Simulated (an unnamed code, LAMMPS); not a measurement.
# Amorphous Hg22Cd11S33 (66 atoms): a short ab initio trajectory, part 3 of 3

How do the atoms of amorphous Hg22Cd11S33 (66 atoms) move, and what local order do they keep?

unnamed code; Kohn-Sham DFT, PBE, PAW (set soft_2, large core), plane waves.

The cell: 22 Hg, 11 Cd and 33 S. The quench rate of 5 K/ps is orders of magnitude faster than experiment. The network of bonds at the start is that of the classical potential that made the cell. Only the Γ point is sampled, in a cell whose shortest periodic width is 12 Å. Spin–orbit coupling is left out.

So far. Step 3 (Dynamics at 900 K): Over the second half of 136 fs the temperature averages 988 K, falling from about 1039 to 921 K (means over the first and last quarter of that half). The conserved energy stays within 0.080 meV/atom, peak to peak. From first frame to last Cd has the largest mean square displacement, 0.43 Å² at the end; the farthest move is 1.74 Å. The count of bonds goes from 119 in the first frame to 120 in the last, by one set of cutoffs: 5 pairs passed out of them and 6 came within.

## Step 5: Single point at the last frame (continued)

Density of states as counts of states in windows of 1 eV (from the Fermi level), total and the larger projections:

| from (eV) | to (eV) | total | Hg d | S p | Cd d | Hg s | S s |
| --- | --- | --- | --- | --- | --- | --- | --- |
| -14 | -13 | 10.7 | 0.6 | 0.1 | 0.2 | 1.0 | 8.5 |
| -13 | -12 | 42.0 | 1.7 | 0.4 | 1.1 | 1.6 | 35.8 |
| -12 | -11 | 13.3 | 0.4 | 0.2 | 0.6 | 0.3 | 11.5 |
| -11 | -9 | 0.0 | 0.0 | 0.0 | 0.0 | 0.0 | 0.0 |
| -9 | -8 | 70.6 | 1.8 | 3.0 | 64.7 | 0.3 | 0.5 |
| -8 | -7 | 72.7 | 27.7 | 5.0 | 37.9 | 0.9 | 0.9 |
| -7 | -6 | 180.5 | 165.6 | 8.3 | 2.2 | 1.4 | 2.1 |
| -6 | -5 | 13.1 | 7.2 | 2.7 | 0.2 | 2.4 | 0.4 |
| -5 | -4 | 35.3 | 4.8 | 16.6 | 0.6 | 9.5 | 1.3 |
| -4 | -3 | 27.8 | 2.0 | 18.0 | 0.5 | 3.0 | 1.1 |
| -3 | -2 | 43.0 | 2.4 | 35.7 | 0.6 | 1.3 | 0.6 |
| -2 | -1 | 55.1 | 3.1 | 47.2 | 0.8 | 1.1 | 0.5 |
| -1 | 0 | 29.8 | 1.3 | 25.1 | 0.3 | 1.2 | 0.5 |
| 0 | 1 | 12.2 | 0.2 | 6.8 | 0.0 | 3.6 | 0.3 |
| 1 | 2 | 21.6 | 0.3 | 8.8 | 0.0 | 7.6 | 0.7 |
| 2 | 3 | 23.1 | 0.2 | 7.5 | 0.1 | 4.8 | 0.6 |
| 3 | 4 | 25.7 | 0.1 | 4.2 | 0.0 | 1.5 | 0.3 |
| 4 | 5 | 30.1 | 0.1 | 2.2 | 0.0 | 0.7 | 0.1 |

The curve was stored every 0.10 eV, coarse against its broadening of 0.08 eV, so these counts are rough.

The stored curve holds about 594 of the 682 electrons; the rest, give or take the few that broadening carries across the Fermi level, lie in deeper levels below its range.

The levels nearest the highest filled one (over half full), pooled over k-points and spins:

| level less the highest filled one (eV) | occupation |
| --- | --- |
| -0.454 | 2 |
| -0.383 | 2 |
| -0.301 | 2 |
| -0.153 | 2 |
| -0.0606 | 2.00 |
| 0 | 1.97 |
| 0.202 | 0.036 |
| 0.329 | 0 |
| 0.439 | 0 |
| 0.720 | 0 |
| 0.938 | 0 |
| 1.07 | 0 |

Valence density in the ac plane at fractional y = 0.758, with atoms of Hg and Cd and S within 0.2 Å of it. It is the smooth field of the valence electrons, not physical close to the nuclei.

Ten steps, logarithmic in the rise over the least value, from '0' (0 e/Å³) to '9' (19 e/Å³), each cell a mean:
```
0012221233333210000000000012221000
0136764334233310000000000001110000
1258996333333210000000000000000000
1147875212221100000011210000000000
0112332100000000000123431000000000
0011110000000000001123431000000000
0112211000000000001122211000000000
0122221000000000001111000112111000
0112211000000001100000001123321100
0001111000000133310000000123322110
0000000000002578741000000112211110
1000000000002699852000000000000011
2221000000001477631000000000000012
3332100000001123210000000000000123
2243100000001232210000000000000134
3332100000012343321110000000011123
2221000000013433322222110001233322
1000001111112333322233211113566531
0000012444211121111222211113566642
0000024666421000000111100012455531
0000025666521000000000000001233210
0000013555310000000000000001111000
0000001222211000000000000011211000
0000000122332100000000000012221000
```
Columns run along a (12.1 Å), rows up along c (12.1 Å). Atoms in or near the plane, at fractional coordinates: Hg at (0.88, 0.23), Hg at (0.24, 0.15), Cd at (0.44, 0.52), S at (0.31, 0.94), S at (0.02, 0.39).

ELF in the ac plane at fractional y = 0.758, with atoms of Hg and Cd and S within 0.2 Å of it. It is the smooth field of the valence electrons, not physical close to the nuclei.

Values, 13 rows by 16 columns, each cell a mean:
```
0.10 0.26 0.31 0.43 0.62 0.49 0.74 0.18 0.02 0.02 0.04 0.10 0.27 0.33 0.24 0.13
0.19 0.47 0.62 0.31 0.70 0.70 0.55 0.10 0.05 0.12 0.16 0.12 0.08 0.11 0.17 0.28
0.13 0.23 0.26 0.14 0.20 0.23 0.09 0.04 0.15 0.19 0.27 0.21 0.08 0.02 0.08 0.17
0.34 0.70 0.63 0.22 0.03 0.03 0.03 0.05 0.21 0.29 0.19 0.16 0.33 0.30 0.08 0.04
0.39 0.73 0.65 0.24 0.07 0.04 0.11 0.13 0.11 0.14 0.08 0.38 0.78 0.72 0.30 0.14
0.10 0.20 0.21 0.17 0.11 0.12 0.33 0.42 0.19 0.06 0.03 0.40 0.71 0.61 0.27 0.19
0.57 0.39 0.10 0.09 0.06 0.15 0.45 0.59 0.26 0.07 0.02 0.11 0.21 0.15 0.14 0.39
0.46 0.82 0.38 0.02 0.04 0.29 0.43 0.38 0.21 0.07 0.04 0.02 0.02 0.05 0.39 0.82
0.66 0.74 0.22 0.03 0.11 0.73 0.78 0.75 0.47 0.21 0.18 0.10 0.08 0.21 0.30 0.66
0.32 0.16 0.11 0.22 0.21 0.49 0.82 0.77 0.36 0.30 0.24 0.19 0.20 0.26 0.16 0.29
0.11 0.06 0.28 0.20 0.20 0.25 0.28 0.27 0.16 0.23 0.17 0.12 0.21 0.27 0.21 0.33
0.04 0.07 0.31 0.26 0.23 0.25 0.06 0.01 0.03 0.05 0.03 0.04 0.16 0.26 0.26 0.17
0.03 0.06 0.11 0.25 0.50 0.62 0.42 0.06 0.01 0.00 0.01 0.12 0.29 0.33 0.30 0.14
```
Columns run along a (12.1 Å), rows up along c (12.1 Å). Atoms in or near the plane, at fractional coordinates: Hg at (0.88, 0.23), Hg at (0.24, 0.15), Cd at (0.44, 0.52), S at (0.31, 0.94), S at (0.02, 0.39).

Mean Löwdin charges: Cd +1.21, Hg +0.97, S -0.86 e (they miss 0.92 % of the electrons, so they add up to more than the cell's charge). Within 0.4 eV of the Fermi level the largest share is S p (77 % of the projected weight).

The surroundings of S51, whose charge lies farthest from its element's mean, nearest first, numbered as they follow in the input and with coordinates relative to it.

| atom | x | y | z | distance (Å) | bonds | Löwdin charge (e) | Fx | Fy | Fz (eV/Å) |
| --- | --- | --- | --- | --- | --- | --- | --- | --- | --- |
| S51 | 0.00 | 0.00 | 0.00 | 0.00 | 2 | -0.45 | 0.02 | 0.79 | -0.90 |
| S58 | -1.31 | 1.82 | -1.27 | 2.58 | 3 | -0.62 | 0.52 | -1.16 | 0.76 |
| Cd31 | 2.02 | 1.47 | 0.83 | 2.63 | 3 | 1.20 | -2.41 | 0.44 | -0.33 |
| S54 | -0.49 | -2.34 | 1.71 | 2.94 | 3 | -0.82 | -0.22 | 0.91 | -0.06 |
| Hg17 | 2.30 | -1.59 | -1.23 | 3.06 | 5 | 0.99 | -0.26 | -0.08 | -0.25 |
| Hg1 | -3.09 | 1.19 | 0.58 | 3.36 | 3 | 1.09 | 0.30 | 1.44 | -0.96 |
| S34 | -1.10 | 1.06 | 3.04 | 3.40 | 3 | -0.86 | 0.53 | -0.06 | 1.64 |
| Cd29 | -0.93 | -3.82 | -0.04 | 3.93 | 4 | 1.23 | -0.47 | -0.74 | -1.57 |
| S43 | -3.60 | -0.91 | 1.40 | 3.97 | 4 | -0.82 | 0.26 | -1.70 | -0.30 |
| S53 | 1.50 | 3.93 | 0.73 | 4.27 | 3 | -0.86 | -0.10 | 0.05 | 0.30 |

The column of bonds counts only the pairs S-Hg within 3.15 Å, S-Cd within 3.31 Å; other neighbours, such as metal atoms beside each other in a compound, aren't counted, and periodic images can show an atom twice.

## Step 6: Summary of results

| Property | Result |
| --- | --- |
| mean temperature, second half | 987.8 K |
| temperature swing, second half | 49.76 K |
| mean pressure, second half | 2.36 GPa |
| slope of the conserved energy against time, by least squares | -0.2848 meV/atom/ps |
| free energy per atom | -5496.3788 eV/atom |
| pressure | 0.8743 GPa |
| r.m.s. force component | 0.6543 eV/Å |
| gap (highest filled to lowest empty level) | 0.202 eV |
| wall time of the 2 DFT runs | 16 min |

What this shows: Over the second half of 136 fs the temperature averages 988 K, falling from about 1039 to 921 K (means over the first and last quarter of that half). The conserved energy stays within 0.080 meV/atom, peak to peak. The count of bonds goes from 119 in the first frame to 120 in the last, by one set of cutoffs: 5 pairs passed out of them and 6 came within. The run spans 0.14 ps, too short for its means to be equilibrium values. Counting bonds as in the table, 64 % of Cd atoms have 4, 50 % of Hg atoms have 4 and 48 % of S atoms have 4 bonded neighbours. Between filled and empty levels lie 0.202 eV (at Γ alone); a semilocal functional tends to put such gaps too low. In a disordered cell it changes from sample to sample, and tail or defect levels can set it.

**Limits.** The starting topology of bonds comes from the classical model; in DFT 5 of its 119 bonded pairs passed out of the cutoffs and 6 came within them. The pressure of a single frame lacks the kinetic term, about 0.51 GPa here.

Measured cost of this study's runs, whether or not they are used above (CdHg2S3, 66 atoms), on shared hosts:

| program | run | level | k-mesh | cutoff | hardware | wall time |
| --- | --- | --- | --- | --- | --- | --- |
| unnamed code | dynamics of 68 steps | PBE | 1×1×1 | 420 eV | 4 threads of Arm Neoverse V2 | 16 min |
| unnamed code | SCF and DOS | PBE | 1×1×1 | 420 eV | 4 threads of Arm Neoverse V2 | 37 s |

[Logs are printed without paths, hosts, clocks, repeated set-up lines and the standing remarks that a program may print on its own settings, such as how far it seeks lower states.]

[Hosts, paths, dates, database ids (printed as entryN), source tags and the programs' standing remarks are cut or masked in the printed files.]
